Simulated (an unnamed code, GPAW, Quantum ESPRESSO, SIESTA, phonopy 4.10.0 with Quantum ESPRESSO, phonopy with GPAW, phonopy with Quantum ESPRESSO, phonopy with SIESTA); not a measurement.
## TiSn (Fm-3m): frozen phonons in the unit cell

Is this structure of TiSn (Fm-3m) stable at the zone centre, and do the programs agree?

Calculated with Quantum ESPRESSO 7.5; DFT LDA, scalar-relativistic, plane waves, JTH PAW pseudopotentials (first level).

The structure was built from a prototype and need not be the compound's stable phase.

**1. Set-up**

It takes space group Fm-3m (No. 225, cubic). Conventional cell: a = 5.610 Å, b = 5.610 Å, c = 5.610 Å, α = 90.00°, β = 90.00°, γ = 90.00°. Nearest to Ti lie 6 Sn at 2.81 Å. Sn has 6 Ti at 2.81 Å nearest. Farther neighbours are not listed.

As a file:

```cif
data_structure
_symmetry_space_group_name_H-M 'P 1'
_symmetry_Int_Tables_number 1
_cell_length_a 3.9669
_cell_length_b 3.9669
_cell_length_c 3.9669
_cell_angle_alpha 60.000
_cell_angle_beta 60.000
_cell_angle_gamma 60.000
_cell_volume 44.14
loop_
_atom_site_label
_atom_site_type_symbol
_atom_site_fract_x
_atom_site_fract_y
_atom_site_fract_z
_atom_site_occupancy
Ti1 Ti 0.00000 0.00000 0.00000 1
Sn2 Sn 0.50000 0.50000 0.50000 1
```

**2. A probe with smearing**

A cheap run with smearing and empty bands tells whether the crystal has a gap, which sets the smearing width and the k meshes later on.

This step: DFT LDA, scalar-relativistic, plane waves, PAW; PAW set soft_1 (unnamed code).

Contents of input.yaml:

```yaml
crystal:
  lattice:
    - [0.0, 2.805, 2.805]
    - [2.805, 0.0, 2.805]
    - [2.805, 2.805, 0.0]
  atoms:
    - { symbol: Ti, position: [0.0, 0.0, 0.0] }
    - { symbol: Sn, position: [0.5, 0.5, 0.5] }
kpoints:
  mp_grid: { grid: [6, 6, 6] }
hamiltonian:
  xc: lda
  pseudopotentials: { kind: paw, paw: { folder: soft_1 }, xc_functional: pbe }
scf:
  occupations: { method: gaussian, width: 0.1 }
output:
  forces: true
  stress: true
  eigenvalues: true
```

The run is started by

```sh
$ dft run input.yaml --threads 4 --pin off --max-ram 9216MiB --backend cpu --events-out ev --progress --plain --runs-dir out
```

Numbers of over 12 decimals in the logs are rounded to 6 here.

The program printed:

```text
Engine: dft, aarch64-unknown-linux-gnu
Pseudopotentials: kind: paw
Pseudopotential: Ti, paw, valence charge 12, recommended cutoff 420 eV (normal), soft_1/Ti.paw
Pseudopotential: Sn, paw, valence charge 14, recommended cutoff 420 eV (normal), soft_1/Sn.paw
Functional definition: SPW92
  exchange = slater_x
  correlation = pw_c
Crystal: 2 atoms, lattice volume = 44.140 Å³
Basis set: ecut = 420 eV, 869 PW (Γ)
Bands: 17, of which v1, the nominal top of the filled ones, is band 13 counted from 1 (12 counted from 0)
Symmetry: 48 space group operations
Space group: Fm-3m (ITA 225), of the structure as read, at distance tolerance 3.5e-5 Å
k-points: 16 of 216
Non-local potential: Ti, projectors of the file, l = 0: 3, l = 1: 2, l = 2: 3, l = 3: 1
Non-local potential: Sn, projectors of the file, l = 0: 2, l = 1: 2, l = 2: 2, l = 3: 1
[...]
E_ewald      = -2470.531716
  E_core_change = 0.750842  (= ΣΔE_core)
  E_smearing   = -0.005247  (= −TS)
  E_closure    = 0.000000  (closes the sum)
  Σ components = -8330.098176   (vs F -8330.098176, Δ=0.00e0)
--- Forces (eV/Å), atoms counted from 1 ---
  atom   1  Ti    -0.00000000     0.00000000    -0.00000000
  atom   2  Sn     0.00000000    -0.00000000     0.00000000
  max |Σ_I F_I| component: 3.27e-29 eV/Å
--- Stress (GPa, compression-positive) ---
       -6.787056       0.000000       0.000000
        0.000000      -6.787056      -0.000000
       -0.000000       0.000000      -6.787056
  P = ⅓ Tr σ = -6.7871 GPa (-67.871 kbar)
--- Band table (eV; the first three rows and the last of 16) ---
  k-point 0: bands = [... 9 lower, 1.7864, 11.5292, 11.5292, 11.5292, 11.9378, 11.9378, 14.7235, 14.7235]
  k-point 1: bands = [... 9 lower, 2.1876, 10.7403, 11.1731, 11.1731, 11.7992, 11.7992, 13.5506, 15.5680]
  k-point 2: bands = [... 9 lower, 3.3076, 8.4915, 10.3434, 10.3434, 12.1621, 12.1621, 12.8994, 16.8416]
  k-point 15: bands = [... 9 lower, 4.6617, 8.4962, 9.4614, 9.9181, 12.4328, 12.6884, 12.7225, 12.9392]
[key lines of the parts left out:]
SCF converged after 7 iterations
Free energy (F): -8330.098176 eV
Fermi energy:    11.389987 eV
```

It took 3.5 s on 4 threads of Arm Neoverse V1, shared host; peak memory 0.33 GiB; 1.7 s of CPU time.

Worked out from the results:

```
pressure          : -6.787 GPa
volume per atom   : 22.07 Å³
gap on the k-mesh : 0 eV
```

No gap opens on this mesh, so smearing is kept; the start stands at -6.8 GPa.

**3. Relaxing the cell, Quantum ESPRESSO LDA**

A level has its own equilibrium cell, which is sought here; levels that aren't relaxed below take the first one's cell. Plane waves with JTH PAW potentials: the basis doesn't move with the atoms and converges with the cutoff.

This step: DFT LDA, scalar-relativistic, plane waves, JTH PAW pseudopotentials (Quantum ESPRESSO 7.5).

Contents of relax.py:

```python
import os
import numpy as np
from ase.io import read, write
from ase.calculators.espresso import Espresso, EspressoProfile
from ase.constraints import FixSymmetry
from ase.optimize import BFGS
from ase.filters import FrechetCellFilter

def calculator(label):
    return Espresso(profile=EspressoProfile(command='mpirun -n 4 pw.x -nk 4', pseudo_dir=os.path.abspath('pseudo')), directory=label,
                    pseudopotentials={'Ti': 'Ti.upf', 'Sn': 'Sn.upf'}, kpts=(14, 14, 14),
                    input_data=dict(ecutwfc=54.0, ecutrho=270.0, occupations='smearing', smearing='fd', degauss=0.00735, conv_thr=1e-10,
                                    mixing_beta=0.7, electron_maxstep=200, tprnfor=True, tstress=True))

atoms = read('POSCAR')
atoms.set_constraint(FixSymmetry(atoms, symprec=1e-3))
atoms.calc = calculator('relax')
opt = BFGS(FrechetCellFilter(atoms), trajectory='relax.traj')
if not opt.run(fmax=0.002, steps=80):
    raise RuntimeError('relaxation not converged')
print('cell', atoms.cell.cellpar().round(4), 'volume per atom', round(atoms.get_volume() / len(atoms), 4))
```

Contents of POSCAR:

```
Ti Sn
 1.0000000000000000
     0.0000000000000000    2.8050000000000002    2.8050000000000002
     2.8050000000000002    0.0000000000000000    2.8050000000000002
     2.8050000000000002    2.8050000000000002    0.0000000000000000
 Ti  Sn 
   1   1
Direct
  0.0000000000000000  0.0000000000000000 -0.0000000000000000
  0.5000000000000000  0.5000000000000000  0.5000000000000000
```

The run is started by

```sh
$ python relax.py
```

The program printed:

```text
[clock times left out]
Step          Energy          fmax
BFGS:    0    -8318.111645        0.947241
BFGS:    1    -8318.143717        0.729187
BFGS:    2    -8318.182305        0.083304
BFGS:    3    -8318.183530        0.005213
BFGS:    4    -8318.183480        0.000168
cell [ 3.8604  3.8604  3.8604 60.     60.     60.    ] volume per atom 20.3399
```

Relaxation path:

```
step  energy less that of the first step (eV)  volume (Å³)
   1                                   0.0000        44.14
   2                                  -0.0321        43.25
   3                                  -0.0707        40.41
   4                                  -0.0719        40.70
   5                                  -0.0718        40.68
```

```
conventional cell, symmetrised  before  after  change
                         a (Å)   5.610  5.459  -2.7 %
                         b (Å)   5.610  5.459  -2.7 %
                         c (Å)   5.610  5.459  -2.7 %
              volume (Å³/atom)   22.07  20.34  -7.8 %
```

Final coordinates:

```xyz
2
Lattice="0.0000 2.7297 2.7297 2.7297 0.0000 2.7297 2.7297 2.7297 0.0000" Properties=species:S:1:pos:R:3 pbc="T T T"
Ti    0.0000    0.0000    0.0000
Sn    2.7297    2.7297    2.7297
```

Numbers from this step:

```yaml
volume_per_atom: 20.34 Å³
```

The cutoff is raised for this step, since the stress converges more slowly than the forces and a low one would shrink the cell.

**4. Forces on displaced atoms, Quantum ESPRESSO LDA (own cell)**

At the zone centre all cells move alike, so single atoms of the unit cell are moved, by 0.02 Å along the few directions that symmetry leaves unlike.

Contents of forces.py:

```python
import os
import numpy as np
from ase.io import read, write
from ase.calculators.espresso import Espresso, EspressoProfile
from glob import glob

def calculator(label):
    return Espresso(profile=EspressoProfile(command='mpirun -n 4 pw.x -nk 4', pseudo_dir=os.path.abspath('pseudo')), directory=label,
                    pseudopotentials={'Ti': 'Ti.upf', 'Sn': 'Sn.upf'}, kpts=(14, 14, 14),
                    input_data=dict(ecutwfc=40.0, ecutrho=200.0, occupations='smearing', smearing='fd', degauss=0.00735, conv_thr=1e-10,
                                    mixing_beta=0.7, electron_maxstep=200, tprnfor=True, tstress=False))

forces = []
for name in sorted(glob('POSCAR-*')):
    atoms = read(name, format='vasp')
    atoms.calc = calculator(name.replace('POSCAR', 'disp'))
    forces.append(atoms.get_forces())
    print(name, 'energy', round(atoms.get_potential_energy(), 6), 'eV  largest force', round(float(abs(forces[-1]).max()), 5), 'eV/A', flush=True)
np.save('forces.npy', np.array(forces))
```

Contents of POSCAR:

```
Ti Sn
 1.0000000000000000
     0.0000000000000000    2.7297084000000003    2.7297083999999985
     2.7297083999999994    0.0000000000000000    2.7297083999999989
     2.7297083999999994    2.7297084000000007    0.0000000000000000
 Ti  Sn 
   1   1
Direct
  0.0000000000000000  0.0000000000000000 -0.0000000000000000
  0.5000000000000001  0.5000000000000000  0.5000000000000000
```

Contents of displace.py:

```python
import phonopy
from phonopy.interface.calculator import read_crystal_structure, write_supercells_with_displacements

cell, info = read_crystal_structure('POSCAR', interface_mode='vasp')
ph = phonopy.Phonopy(cell, supercell_matrix=[1, 1, 1], primitive_matrix='P')
ph.generate_displacements(distance=0.02)
write_supercells_with_displacements('vasp', ph.supercell, ph.supercells_with_displacements)
ph.save('phonopy_disp.yaml')
print(len(ph.supercells_with_displacements), 'displaced supercells of', len(ph.supercell), 'atoms')
```

The run is started by

```sh
$ python displace.py
$ python forces.py
```

The program printed:

```text
POSCAR-001 energy -8318.16309 eV  largest force 0.12132 eV/A
POSCAR-002 energy -8318.16309 eV  largest force 0.12133 eV/A
```

The largest force component is 0.12 eV/Å. The forces are taken at 40 Ry, well under the cutoff of the relaxation, so they carry a larger basis error.

**5. Force constants by phonopy, Quantum ESPRESSO LDA (own cell)**

Forces over shifts give the constants, symmetry fills in the rest, and the drift of the forces is removed so that the acoustic modes vanish at Γ.

Contents of phonons.py:

```python
import numpy as np
import phonopy

ph = phonopy.load('phonopy_disp.yaml', produce_fc=False, is_nac=False)
f = np.load('forces.npy')
ph.forces = f - f.mean(axis=1, keepdims=True)
ph.produce_force_constants()
ph.symmetrize_force_constants()
ph.run_qpoints([[0, 0, 0]])
print('THz', np.round(ph.qpoints.frequencies[0], 3))
ph.set_irreps([0, 0, 0], degeneracy_tolerance=0.05)
ph.show_irreps()
```

The run is started by

```sh
$ python phonons.py
```

The program printed:

```text
THz [-0.    0.    0.    7.84  7.84  7.84]

-------------------------------
  Irreducible representations
-------------------------------
q-point: [0. 0. 0.]
Point group: m-3m
Point group at q-point: m-3m

Original rotation matrices:

     1         2         3         4         5         6
 --------  --------  --------  --------  --------  --------
  1  0  0  -1  0  0   1  1  1  -1 -1 -1   0  1  0   0 -1  0
  0  1  0   0 -1  0   0  0 -1   0  0  1   1  0  0  -1  0  0
  0  0  1   0  0 -1  -1  0  0   1  0  0  -1 -1 -1   1  1  1

     7         8         9        10        11        12
 --------  --------  --------  --------  --------  --------
  0  0 -1   0  0  1  -1 -1 -1   1  1  1   0 -1  0   0  1  0
  1  1  1  -1 -1 -1   0  0  1   0  0 -1  -1  0  0   1  0  0
  0 -1  0   0  1  0   0  1  0   0 -1  0   0  0 -1   0  0  1

    13        14        15        16        17        18
 --------  --------  --------  --------  --------  --------
  0  0  1   0  0 -1  -1  0  0   1  0  0   0  0  1   0  0 -1
 -1 -1 -1   1  1  1   0 -1  0   0  1  0   1  0  0  -1  0  0
  1  0  0  -1  0  0   1  1  1  -1 -1 -1   0  1  0   0 -1  0

    19        20        21        22        23        24
 --------  --------  --------  --------  --------  --------
 -1  0  0   1  0  0  -1 -1 -1   1  1  1   0 -1  0   0  1  0
  1  1  1  -1 -1 -1   0  1  0   0 -1  0   0  0 -1   0  0  1
  0  0 -1   0  0  1   1  0  0  -1  0  0   1  1  1  -1 -1 -1

    25        26        27        28        29        30
 --------  --------  --------  --------  --------  --------
  0  1  0   0 -1  0   0  0 -1   0  0  1   1  0  0  -1  0  0
 -1 -1 -1   1  1  1   0 -1  0   0  1  0   0  0  1   0  0 -1
  0  0  1   0  0 -1  -1  0  0   1  0  0  -1 -1 -1   1  1  1

    31        32        33        34        35        36
 --------  --------  --------  --------  --------  --------
  1  1  1  -1 -1 -1   0  1  0   0 -1  0   0  0 -1   0  0  1
[...]
37        38        39        40        41        42
 --------  --------  --------  --------  --------  --------
[...]
43        44        45        46        47        48
 --------  --------  --------  --------  --------  --------
[...]
Transformation matrix:

 0.000  0.500  0.500
 0.500  0.000  0.500
 0.500  0.500 -0.000

Rotation matrices after transformation matrix:

     E         i        C4        S4       C4^2       sgh
 --------  --------  --------  --------  --------  --------
[...]
C4        S4       C4^2       sgh       C2        sgd
 --------  --------  --------  --------  --------  --------
[...]
C4^2       sgh       C2        sgd       C3        S6
 --------  --------  --------  --------  --------  --------
[...]
C2        sgd       C3        S6        C4        S4
 --------  --------  --------  --------  --------  --------
[...]
C3        S6        C2        sgd       C3        S6
 --------  --------  --------  --------  --------  --------
[...]
C4        S4        C3        S6        C4        S4
 --------  --------  --------  --------  --------  --------
[...]
0  1  0   0 -1  0   0  0  1   0  0 -1   0  0  1   0  0 -1
  1  0  0  -1  0  0   1  0  0  -1  0  0   0 -1  0   0  1  0

    C3        S6        C2        sgd       C3        S6
 --------  --------  --------  --------  --------  --------
  0 -1  0   0  1  0  -1  0  0   1  0  0   0 -1  0   0  1  0
  0  0  1   0  0 -1   0  0  1   0  0 -1   0  0 -1   0  0  1
 -1  0  0   1  0  0   0  1  0   0 -1  0   1  0  0  -1  0  0

    C2        sgd       C3        S6        C4        S4
 --------  --------  --------  --------  --------  --------
 -1  0  0   1  0  0   0  1  0   0 -1  0   1  0  0  -1  0  0
  0  0 -1   0  0  1   0  0 -1   0  0  1   0  0 -1   0  0  1
  0 -1  0   0  1  0  -1  0  0   1  0  0   0  1  0   0 -1  0

Character table:

  1 (  -0.000): T1u
    ( 3,   0.0) ( 3, 180.0) ( 1,   0.0) ( 1, 180.0) ( 1, 180.0) ( 1,   0.0)
    ( 1,   0.0) ( 1, 180.0) ( 1, 180.0) ( 1,   0.0) ( 1, 180.0) ( 1,   0.0)
    ( 1, 180.0) ( 1,   0.0) ( 1, 180.0) ( 1,   0.0) ( 0,   0.0) ( 0,   0.0)
    ( 1, 180.0) ( 1,   0.0) ( 0,   0.0) ( 0,   0.0) ( 1,   0.0) ( 1, 180.0)
    ( 0,   0.0) ( 0,   0.0) ( 1, 180.0) ( 1,   0.0) ( 0,   0.0) ( 0,   0.0)
    ( 1,   0.0) ( 1, 180.0) ( 0,   0.0) ( 0,   0.0) ( 1,   0.0) ( 1, 180.0)
    ( 0,   0.0) ( 0,   0.0) ( 1, 180.0) ( 1,   0.0) ( 0,   0.0) ( 0,   0.0)
    ( 1, 180.0) ( 1,   0.0) ( 0,   0.0) ( 0,   0.0) ( 1,   0.0) ( 1, 180.0)

  4 (   7.840): T1u
    ( 3,   0.0) ( 3, 180.0) ( 1,   0.0) ( 1, 180.0) ( 1, 180.0) ( 1,   0.0)
    ( 1,   0.0) ( 1, 180.0) ( 1, 180.0) ( 1,   0.0) ( 1, 180.0) ( 1,   0.0)
    ( 1, 180.0) ( 1,   0.0) ( 1, 180.0) ( 1,   0.0) ( 0,   0.0) ( 0,   0.0)
    ( 1, 180.0) ( 1,   0.0) ( 0,   0.0) ( 0,   0.0) ( 1,   0.0) ( 1, 180.0)
    ( 0,   0.0) ( 0,   0.0) ( 1, 180.0) ( 1,   0.0) ( 0,   0.0) ( 0,   0.0)
    ( 1,   0.0) ( 1, 180.0) ( 0,   0.0) ( 0,   0.0) ( 1,   0.0) ( 1, 180.0)
    ( 0,   0.0) ( 0,   0.0) ( 1, 180.0) ( 1,   0.0) ( 0,   0.0) ( 0,   0.0)
    ( 1, 180.0) ( 1,   0.0) ( 0,   0.0) ( 0,   0.0) ( 1,   0.0) ( 1, 180.0)
```

Worked out from the results:

| Item | Value |
| --- | --- |
| highest optical zone-centre mode (no LO-TO term) | 261.5 cm⁻¹ |
| lowest optical zone-centre mode | 261.5 cm⁻¹ |

No LO-TO term; unit eigenvectors of the mass-weighted matrix. The modes at Γ (shares of kinetic energy by element, %):

```
mode  frequency (cm⁻¹)  symmetry  Ti %  Sn %
   1               0.0       T1u    29    71
   2               0.0       T1u    29    71
   3               0.0       T1u    29    71
   4             261.5       T1u    71    29
   5             261.5       T1u    71    29
   6             261.5       T1u    71    29
```

Displacements in mode 4 (261.5 cm⁻¹), the largest set to 1:
```
Ti1  0.00 -0.04  1.00
Sn2  0.00  0.02 -0.40
```

The lowest optical mode at Γ lies at 262 cm⁻¹.

**6. The level's own cell, GPAW LDA**

A level has its own equilibrium cell, which is sought here; levels that aren't relaxed below take the first one's cell. Plane waves don't move with the atoms and converge with the cutoff; the PAW setups add fixed atomic parts.

This step: DFT LDA, scalar-relativistic, plane waves, GPAW PAW setups (GPAW 26.7.0).

Contents of relax.py:

```python
import os
import numpy as np
from ase.io import read, write
from gpaw import GPAW, PW, FermiDirac
from ase.constraints import FixSymmetry
from ase.optimize import BFGS
from ase.filters import FrechetCellFilter

def calculator(label):
    return GPAW(mode=PW(650), xc='LDA', kpts={'size': (14, 14, 14), 'gamma': True}, occupations=FermiDirac(0.1),
                convergence={'forces': 1e-4, 'density': 1e-7}, maxiter=200, txt=label + '.txt')

atoms = read('POSCAR')
atoms.set_constraint(FixSymmetry(atoms, symprec=1e-3))
atoms.calc = calculator('relax')
opt = BFGS(FrechetCellFilter(atoms), trajectory='relax.traj')
if not opt.run(fmax=0.002, steps=80):
    raise RuntimeError('relaxation not converged')
print('cell', atoms.cell.cellpar().round(4), 'volume per atom', round(atoms.get_volume() / len(atoms), 4))
```

POSCAR is that of step 4.

The run is started by

```sh
$ mpirun -n 4 gpaw python relax.py
```

The program printed:

```text
[clock times left out]
Step          Energy          fmax
BFGS:    0      -12.505680        0.017043
BFGS:    1      -12.505668        0.012395
BFGS:    2      -12.505562        0.000008
cell [ 3.8587  3.8587  3.8587 60.     60.     60.    ] volume per atom 20.3127
cell [ 3.8587  3.8587  3.8587 60.     60.     60.    ] volume per atom 20.3127
cell [ 3.8587  3.8587  3.8587 60.     60.     60.    ] volume per atom 20.3127
cell [ 3.8587  3.8587  3.8587 60.     60.     60.    ] volume per atom 20.3127
```

Hardware: 4 MPI ranks.

Little changed from the start: no atom moved by 0.005 Å and no cell edge by 0.1 %.

Numbers from this step:

| Property | Result |
| --- | --- |
| volume per atom | 20.31 Å³ |

Its volume is 0.1 % below that of the first level. The cutoff is raised for this step, since the stress converges more slowly than the forces and a low one would shrink the cell.

**7. Forces on displaced atoms, GPAW LDA (own cell)**

Contents of forces.py:

```python
import os
import numpy as np
from ase.io import read, write
from gpaw import GPAW, PW, FermiDirac
from glob import glob
from ase.parallel import parprint, world

def calculator(label):
    return GPAW(mode=PW(600), xc='LDA', kpts={'size': (14, 14, 14), 'gamma': True}, occupations=FermiDirac(0.1),
                convergence={'forces': 1e-4, 'density': 1e-7}, maxiter=200, txt=label + '.txt')

forces = []
for name in sorted(glob('POSCAR-*')):
    atoms = read(name, format='vasp')
    atoms.calc = calculator(name.replace('POSCAR', 'disp'))
    forces.append(atoms.get_forces())
    parprint(name, 'energy', round(atoms.get_potential_energy(), 6), 'eV  largest force', round(float(abs(forces[-1]).max()), 5), 'eV/A', flush=True)
if world.rank == 0:
    np.save('forces.npy', np.array(forces))
```

Contents of POSCAR:

```
Ti Sn
 1.0000000000000000
     0.0000000000000000    2.7284902999999985    2.7284902999999994
     2.7284902999999989    0.0000000000000000    2.7284902999999994
     2.7284902999999989    2.7284902999999989    0.0000000000000000
 Ti  Sn 
   1   1
Direct
  0.0000000000000000  0.0000000000000000  0.0000000000000000
  0.5000000000000001  0.4999999999999999  0.5000000000000001
```

displace.py is that of step 4.

The run is started by

```sh
$ python displace.py
$ mpirun -n 4 gpaw python forces.py
```

The program printed:

```text
POSCAR-001 energy -12.476521 eV  largest force 0.12122 eV/A
POSCAR-002 energy -12.476521 eV  largest force 0.12121 eV/A
```

Hardware: 4 MPI ranks.

Worked out from the results:

| Property | Result |
| --- | --- |
| net force left over, by displaced cell | 0, 0 eV/Å |

The largest force component is 0.12 eV/Å.

(Continued in part 2 of 2.)

[Host names and launcher messages were left out of these logs when they were recorded.]

[Logs are printed without paths, hosts, clocks, repeated set-up lines and the standing remarks that a program may print on its own settings, such as how far it seeks lower states.]

[Hosts, paths, dates, database ids (printed as entryN), source tags and the programs' standing remarks are cut or masked in the printed files.]
